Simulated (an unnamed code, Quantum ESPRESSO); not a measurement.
# 1T-SrClI, 2 layers, AB stacking in an electric field, part 4 of 6

How does 1T-SrClI, 2 layers, AB stacking respond to a gate-like field without added charge?

Quantum ESPRESSO 7.5; plane-wave DFT, PBE, GBRV ultrasoft pseudopotentials; geometry and cross-check by the unnamed code with PAW datasets.

So far. Step 6 (Self-consistent run: field 0.1 V/Å): The dipole goes from 0.1629 to 0.2471 e Å, 0.8419 e Å per V/Å. Step 7 (Electrostatic potential): The slope in the vacuum is 0.100 eV/Å for an applied 0.10 V/Å, as it should be.

**8. SCF with pw.x: field 0.2 V/Å**

The input, f2.in:

```
&control
  prefix = 'f2'
  outdir = './out'
  pseudo_dir = './pseudo'
  calculation = 'scf'
  tprnfor = .true.
  tefield = .true.
  dipfield = .true.
/
&system
  ibrav = 0
  nat = 6
  ntyp = 3
  ecutwfc = 40
  ecutrho = 200
  occupations = 'smearing'
  smearing = 'fd'
  degauss = 0.004
  edir = 3
  emaxpos = 0.97
  eopreg = 0.04
  eamp = 0.00388938
/
&electrons
  conv_thr = 1e-09
  mixing_beta = 0.4
  electron_maxstep = 120
  mixing_mode = 'plain'
  startingpot = 'file'
/
ATOMIC_SPECIES
  I   126.9045  i_pbe_v1.uspp.F.UPF
  Sr  87.6200  sr_pbe_v1.uspp.F.UPF
  Cl  35.4500  cl_pbe_v1.4.uspp.F.UPF
CELL_PARAMETERS angstrom
  4.56112481037920 -0.00000000000000 0.00000000000000
  -2.28056240518960 3.95004995561986 -0.00000000000000
  0.00000000000000 0.00000000000000 27.61495620700000
ATOMIC_POSITIONS crystal
  I   0.666666666667 0.333333333333 0.329785783797
  Sr  0.000000000000 0.000000000000 0.399427469307
  Cl  0.333333333333 0.666666666667 0.445671930491
  I   -0.000000000000 0.000000000000 0.554061580023
  Sr  0.333333333333 0.666666666667 0.623212338202
  Cl  0.666666666667 0.333333333333 0.670388672979
K_POINTS automatic
  6 6 1 0 0 0
```

Command:

```
$ cp -r out/f0.save out/f2.save
$ OMP_NUM_THREADS=1 mpirun -n 4 pw.x -nk 2 -in f2.in > f2.out
```

The program printed:

```text
[banner, memory and clock lines left out]
Program PWSCF v.7.5 starts
[...]
number of electrons       =        48.00
     number of Kohn-Sham states=           29
     kinetic-energy cutoff     =      40.0000  Ry
     charge density cutoff     =     200.0000  Ry
[...]
number of k points=    20  Fermi-Dirac smearing, width (Ry)=  0.0040
[...]
Dense  grid:   160597 G-vectors     FFT dimensions: (  40,  40, 240)
[...]
The initial density is read from file :
[...]
negative rho (up, down):  1.598E-01 0.000E+00
[...]
Starting wfcs are   42 randomized atomic wfcs
[...]
negative rho (up, down):  1.598E-01 0.000E+00
[...]
estimated scf accuracy    <       0.01378928 Ry
[...]
negative rho (up, down):  1.599E-01 0.000E+00
[...]
estimated scf accuracy    <       0.00476242 Ry
[...]
negative rho (up, down):  1.599E-01 0.000E+00
[...]
estimated scf accuracy    <       0.00004320 Ry
[...]
negative rho (up, down):  1.599E-01 0.000E+00
[...]
estimated scf accuracy    <       0.00000734 Ry
[...]
negative rho (up, down):  1.598E-01 0.000E+00
[...]
estimated scf accuracy    <       0.00000107 Ry
[...]
negative rho (up, down):  1.598E-01 0.000E+00
[...]
estimated scf accuracy    <       0.00000008 Ry
[...]
negative rho (up, down):  1.598E-01 0.000E+00
[...]
estimated scf accuracy    <       0.00000001 Ry
[...]
negative rho (up, down):  1.598E-01 0.000E+00
[...]
estimated scf accuracy    <          1.3E-09 Ry
[...]
negative rho (up, down):  1.598E-01 0.000E+00
[...]
Computed dipole along edir(3) :
        Dipole                0.6263 Ry au,          1.5920 Debye
        Dipole field          0.0023 Ry au,
        E field amplitude [Ha a.u.]:  3.8894E-03
        Potential amp.        0.1548 Ry
        Total length         50.0973 bohr
[...]
the Fermi energy is    -0.7850 ev
!    total energy              =    -339.09232790 Ry
     estimated scf accuracy    <          2.2E-10 Ry
     smearing contrib. (-TS)   =      -0.00000000 Ry
     internal energy E=F+TS    =    -339.09232790 Ry
[...]
one-electron contribution =   -1370.69272876 Ry
     hartree contribution      =     691.56355116 Ry
     xc contribution           =    -152.43212094 Ry
     ewald contribution        =     492.47237446 Ry
     electric field correction =      -0.00340382 Ry
     convergence has been achieved in   9 iterations
     negative rho (up, down):  1.598E-01 0.000E+00
[...]
Total force =     0.009531     Total SCF correction =     0.000048
[...]
```

This step gave:

- free energy: -4613.5862 eV
- Fermi energy: -0.785 eV
- dipole along the normal: 0.3314 e·Å
- valence top, on the run's zero: -2.161 eV
- conduction bottom, on the run's zero: 1.807 eV
- gap by band count: 3.967 eV

The dipole goes from 0.1629 to 0.3314 e Å, 0.8428 e Å per V/Å.

**9. Electrostatic potential**

The input, f2.pot.in:

```
&inputpp
  prefix = 'f2'
  outdir = './out'
  filplot = 'f2.pot.dat'
  plot_num = 11
/
```

Command:

```
$ OMP_NUM_THREADS=1 mpirun -n 4 pp.x -in f2.pot.in > f2.pot.out
```

Numbers from this step:

* slope of the potential above: 0.2000 eV/Å
* upper vacuum line continued to the top atoms, over the valence top: 5.732 eV
* slope of the potential below: 0.2000 eV/Å
* lower vacuum line continued to the bottom atoms, over the valence top: 7.179 eV

The slope in the vacuum is 0.200 eV/Å for an applied 0.20 V/Å, as it should be.

**10. Band structure: field 0.2 V/Å**

The input, f2.bands.in:

```
&control
  prefix = 'f2.bands'
  outdir = './out'
  pseudo_dir = './pseudo'
  calculation = 'bands'
  tefield = .true.
  dipfield = .true.
/
&system
  ibrav = 0
  nat = 6
  ntyp = 3
  ecutwfc = 40
  ecutrho = 200
  occupations = 'smearing'
  smearing = 'fd'
  degauss = 0.004
  edir = 3
  emaxpos = 0.97
  eopreg = 0.04
  eamp = 0.00388938
  nbnd = 30
/
&electrons
  conv_thr = 1e-07
  mixing_beta = 0.4
  electron_maxstep = 120
  mixing_mode = 'local-TF'
/
ATOMIC_SPECIES
  I   126.9045  i_pbe_v1.uspp.F.UPF
  Sr  87.6200  sr_pbe_v1.uspp.F.UPF
  Cl  35.4500  cl_pbe_v1.4.uspp.F.UPF
CELL_PARAMETERS angstrom
  4.56112481037920 -0.00000000000000 0.00000000000000
  -2.28056240518960 3.95004995561986 -0.00000000000000
  0.00000000000000 0.00000000000000 27.61495620700000
ATOMIC_POSITIONS crystal
  I   0.666666666667 0.333333333333 0.329785783797
  Sr  0.000000000000 0.000000000000 0.399427469307
  Cl  0.333333333333 0.666666666667 0.445671930491
  I   -0.000000000000 0.000000000000 0.554061580023
  Sr  0.333333333333 0.666666666667 0.623212338202
  Cl  0.666666666667 0.333333333333 0.670388672979
K_POINTS crystal_b
4
  0.0000000000 0.0000000000 0.0000000000 14
  0.5000000000 0.0000000000 0.0000000000 14
  0.3333333333 0.3333333333 0.0000000000 14
  0.0000000000 0.0000000000 0.0000000000 1
```

Command:

```
$ cp -r out/f2.save out/f2.bands.save
$ cp out/f2.xml out/f2.bands.xml
$ OMP_NUM_THREADS=1 mpirun -n 4 pw.x -nk 4 -in f2.bands.in > f2.bands.out
```

The program printed:

```text
[banner, memory and clock lines left out]
Program PWSCF v.7.5 starts
[citation notice left out]

[...]
bravais-lattice index     =            0
     lattice parameter (alat)  =       8.6193  a.u.
     unit-cell volume          =    3357.4960 (a.u.)^3
     number of atoms/cell      =            6
     number of atomic types    =            3
     number of electrons       =        48.00
     number of Kohn-Sham states=           30
     kinetic-energy cutoff     =      40.0000  Ry
     charge density cutoff     =     200.0000  Ry
     Exchange-correlation=  SLA  PW   PBX  PBC
                           (   1   4   3   4   0   0   0)

[...]
PseudoPot. # 1 for I  read from file:
     ./pseudo/i_pbe_v1.uspp.F.UPF
     Pseudo is Ultrasoft + core correction, Zval =  7.0
     Generated by new atomic code, or converted to UPF format
     Using radial grid of  893 points,  6 beta functions with:
                l(1) =   0
                l(2) =   0
                l(3) =   1
                l(4) =   1
                l(5) =   2
                l(6) =   2
     Q(r) pseudized with  8 coefficients,  rinner =    1.500   1.500   1.500
                                                       1.500   1.500

     PseudoPot. # 2 for Sr read from file:
     ./pseudo/sr_pbe_v1.uspp.F.UPF
     Pseudo is Ultrasoft + core correction, Zval = 10.0
     Generated by new atomic code, or converted to UPF format
     Using radial grid of  883 points,  6 beta functions with:
                l(1) =   0
                l(2) =   0
                l(3) =   1
                l(4) =   1
                l(5) =   2
                l(6) =   2
     Q(r) pseudized with  6 coefficients,  rinner =    1.400   1.400   1.400
                                                       1.400   1.400

     PseudoPot. # 3 for Cl read from file:
     ./pseudo/cl_pbe_v1.4.uspp.F.UPF
     Pseudo is Ultrasoft + core correction, Zval =  7.0
     Generated by new atomic code, or converted to UPF format
     Using radial grid of  909 points,  6 beta functions with:
                l(1) =   0
                l(2) =   0
                l(3) =   1
                l(4) =   1
                l(5) =   2
                l(6) =   2
     Q(r) pseudized with  8 coefficients,  rinner =    1.300   1.300   1.300
                                                       1.300   1.300

     atomic species   valence    mass     pseudopotential
     I                 7.00   126.90450     I ( 1.00)
     Sr               10.00    87.62000     Sr( 1.00)
     Cl                7.00    35.45000     Cl( 1.00)

     No symmetry found

[...]
number of k points=    43  Fermi-Dirac smearing, width (Ry)=  0.0040
[...]
Dense  grid:   160597 G-vectors     FFT dimensions: (  40,  40, 240)

     Smooth grid:   114805 G-vectors     FFT dimensions: (  36,  36, 216)

     Check: negative core charge=   -0.000002

     The potential is recalculated from file :
     ./out/f2.bands.save/charge-density

     negative rho (up, down):  1.598E-01 0.000E+00

     Adding external electric field

     Computed dipole along edir(3) :
        Dipole                0.6263 Ry au,          1.5920 Debye
        Dipole field          0.0023 Ry au,

        E field amplitude [Ha a.u.]:  3.8894E-03
        Potential amp.        0.1548 Ry
        Total length         50.0973 bohr

     Starting wfcs are   42 randomized atomic wfcs

     Band Structure Calculation
     Davidson diagonalization with overlap

     ethr =  2.08E-10,  avg # of iterations = 59.3

     End of band structure calculation

          k = 0.0000 0.0000 0.0000 ( 14355 PWs)   bands (ev):

   -36.3762 -35.8436 -18.5280 -18.3624 -18.3624 -18.0021 -17.8324 -17.8324
   -16.2649 -15.8245 -13.3232 -12.7451  -4.9853  -4.7765  -4.7765  -4.5200
    -4.3510  -4.3510  -3.3639  -2.7336  -2.7336  -2.7199  -2.1603  -2.1603
     1.8506   2.5001   2.6968   2.6968   2.8246   3.1999

          k = 0.0357 0.0206 0.0000 ( 14331 PWs)   bands (ev):

   -36.3761 -35.8436 -18.5273 -18.3655 -18.3627 -18.0015 -17.8357 -17.8328
   -16.2625 -15.8219 -13.3216 -12.7435  -4.9829  -4.7803  -4.7754  -4.5176
    -4.3582  -4.3500  -3.3548  -2.7693  -2.7387  -2.7075  -2.1823  -2.1657
     1.8778   2.5070   2.6798   2.7121   2.8541   3.1583

[...]
```

Read from the output:

| Item | Value |
| --- | --- |
| valence top, on the run's zero | -2.160 eV |

Band numbers count within the set of bands kept for display. The electronic bands at the labelled points (eV, zero at the highest filled level of the SCF mesh; v1 is the highest filled band, c1 the lowest empty one):

```tsv
point	v4	v3	v2	v1	c1	c2	c3	c4
Γ	-0.57	-0.56	0.00	0.00	4.01	4.66	4.86	4.86
halfway	-0.78	-0.76	-0.47	-0.19	4.27	4.76	4.91	5.37
M	-1.09	-0.91	-0.56	-0.36	3.97	4.56	5.67	5.83
halfway	-1.12	-1.01	-0.63	-0.54	4.33	4.91	5.38	5.76
K	-1.16	-0.94	-0.86	-0.60	4.78	5.14	5.31	5.55
halfway	-0.89	-0.83	-0.48	-0.33	4.48	4.91	4.97	5.22
Γ	-0.57	-0.56	0.00	0.00	4.01	4.66	4.86	4.86
```

Upper empty bands that drop with the field can be states of the vacuum, held by the sawtooth; they depend on the cell's width.

Along this path the valence top lies at Γ and the conduction bottom at M.

**11. SCF with pw.x: field -0.2 V/Å**

f3.in is the input of step 8 with these lines changed:

```diff
@@ -1,3 +1,3 @@
 &control
-  prefix = 'f2'
+  prefix = 'f3'
   outdir = './out'
@@ -21,3 +21,3 @@
   eopreg = 0.04
-  eamp = 0.00388938
+  eamp = -0.00388938
 /
```

Command:

```
$ cp -r out/f0.save out/f3.save
$ OMP_NUM_THREADS=1 mpirun -n 4 pw.x -nk 2 -in f3.in > f3.out
```

The program printed:

```text
[banner, memory and clock lines left out]
Program PWSCF v.7.5 starts
[...]
number of electrons       =        48.00
     number of Kohn-Sham states=           29
     kinetic-energy cutoff     =      40.0000  Ry
     charge density cutoff     =     200.0000  Ry
[...]
number of k points=    20  Fermi-Dirac smearing, width (Ry)=  0.0040
[...]
Dense  grid:   160597 G-vectors     FFT dimensions: (  40,  40, 240)
[...]
The initial density is read from file :
[...]
negative rho (up, down):  1.598E-01 0.000E+00
[...]
Starting wfcs are   42 randomized atomic wfcs
[...]
negative rho (up, down):  1.599E-01 0.000E+00
[...]
estimated scf accuracy    <       0.01483177 Ry
[...]
negative rho (up, down):  1.598E-01 0.000E+00
[...]
estimated scf accuracy    <       0.00548866 Ry
[...]
negative rho (up, down):  1.598E-01 0.000E+00
[...]
estimated scf accuracy    <       0.00009052 Ry
[...]
negative rho (up, down):  1.598E-01 0.000E+00
[...]
estimated scf accuracy    <       0.00000657 Ry
[...]
negative rho (up, down):  1.598E-01 0.000E+00
[...]
estimated scf accuracy    <       0.00000288 Ry
[...]
negative rho (up, down):  1.598E-01 0.000E+00
[...]
estimated scf accuracy    <       0.00000037 Ry
[...]
negative rho (up, down):  1.598E-01 0.000E+00
[...]
estimated scf accuracy    <       0.00000003 Ry
[...]
negative rho (up, down):  1.598E-01 0.000E+00
[...]
estimated scf accuracy    <       0.00000002 Ry
[...]
negative rho (up, down):  1.598E-01 0.000E+00
[...]
Computed dipole along edir(3) :
        Dipole               -0.0107 Ry au,         -0.0273 Debye
        Dipole field         -0.0000 Ry au,
        E field amplitude [Ha a.u.]: -3.8894E-03
        Potential amp.       -0.3857 Ry
        Total length         50.0973 bohr
[...]
the Fermi energy is    -0.1912 ev
!    total energy              =    -339.08754068 Ry
     estimated scf accuracy    <          7.7E-10 Ry
     smearing contrib. (-TS)   =      -0.00000000 Ry
     internal energy E=F+TS    =    -339.08754068 Ry
[...]
one-electron contribution =   -1370.94908935 Ry
     hartree contribution      =     691.82023606 Ry
     xc contribution           =    -152.43097871 Ry
     ewald contribution        =     492.47237446 Ry
     electric field correction =      -0.00008313 Ry
     convergence has been achieved in   9 iterations
     negative rho (up, down):  1.598E-01 0.000E+00
[...]
Total force =     0.009478     Total SCF correction =     0.000101
[...]
```

Numbers from this step:

| Item | Value |
| --- | --- |
| free energy | -4613.5210 eV |
| Fermi energy | -0.1912 eV |
| dipole along the normal | -0.005684 e·Å |
| valence top, on the run's zero | -1.653 eV |
| conduction bottom, on the run's zero | 1.220 eV |
| gap by band count | 2.873 eV |

The dipole goes from 0.1629 to -0.0057 e Å, 0.8429 e Å per V/Å.

**12. Electrostatic potential**

The input, f3.pot.in:

```
&inputpp
  prefix = 'f3'
  outdir = './out'
  filplot = 'f3.pot.dat'
  plot_num = 11
/
```

Command:

```
$ OMP_NUM_THREADS=1 mpirun -n 4 pp.x -in f3.pot.in > f3.pot.out
```

Read from the output:

```
slope of the potential above                                          : -0.2000 eV/Å
upper vacuum line continued to the top atoms, over the valence top    : 4.926 eV
slope of the potential below                                          : -0.2000 eV/Å
lower vacuum line continued to the bottom atoms, over the valence top : 6.750 eV
```

The slope in the vacuum is -0.200 eV/Å for an applied -0.20 V/Å, as it should be.

Each curve counts from the valence top of its own run.

The potential energy (potential at 0 V/Å) oscillates, so the rows of the table below give means over windows of 1.78 Å about each position, cut where the curve ends. Its maxima inside the range that stand out by 2 % of the span (Å: eV): 3.8: 6.96, 10.1: 0.395, 11.7: -3.23, 13.7: 5.48, 16.3: -0.700, 17.9: -3.80. Its minima: 9.1: -7.33, 11.0: -10.2, 12.2: -5.86, 15.3: -8.33, 17.3: -11.0, 18.4: -6.65.

The runs together. The potential energy by z; means over each step:

```tsv
z (Å)	potential at 0 V/Å (eV)	potential at 0.1 V/Å (eV)	potential at 0.2 V/Å (eV)	potential at -0.2 V/Å (eV)
0.89	6.93	6.25	5.58	8.28
2.67	6.96	6.43	5.89	8.04
4.45	6.96	6.60	6.25	7.68
6.23	6.94	6.76	6.58	7.31
8.01	3.18	3.14	3.10	3.26
9.79	-3.53	-3.52	-3.51	-3.54
11.57	-6.40	-6.35	-6.30	-6.51
13.35	3.31	3.43	3.55	3.07
15.13	-3.86	-3.67	-3.48	-4.25
16.91	-5.88	-5.65	-5.43	-6.34
18.69	-2.18	-1.90	-1.61	-2.75
20.47	5.18	5.58	5.98	4.38
22.25	5.33	5.90	6.48	4.18
24.03	5.33	6.08	6.84	3.82
25.81	5.33	6.26	7.19	3.47
```

(Part 4 of 6 ends here.)

[Logs are printed without paths, hosts, clocks, repeated set-up lines and the standing remarks that a program may print on its own settings, such as how far it seeks lower states.]

[Hosts, paths, dates, database ids (printed as entryN), source tags and the programs' standing remarks are cut or masked in the printed files.]

[Maps of the electrostatic potential energy from the unnamed code leave out the sawtooth potential of an applied field or a dipole correction, so their vacuum need not be flat; planar profiles and work functions include it.]
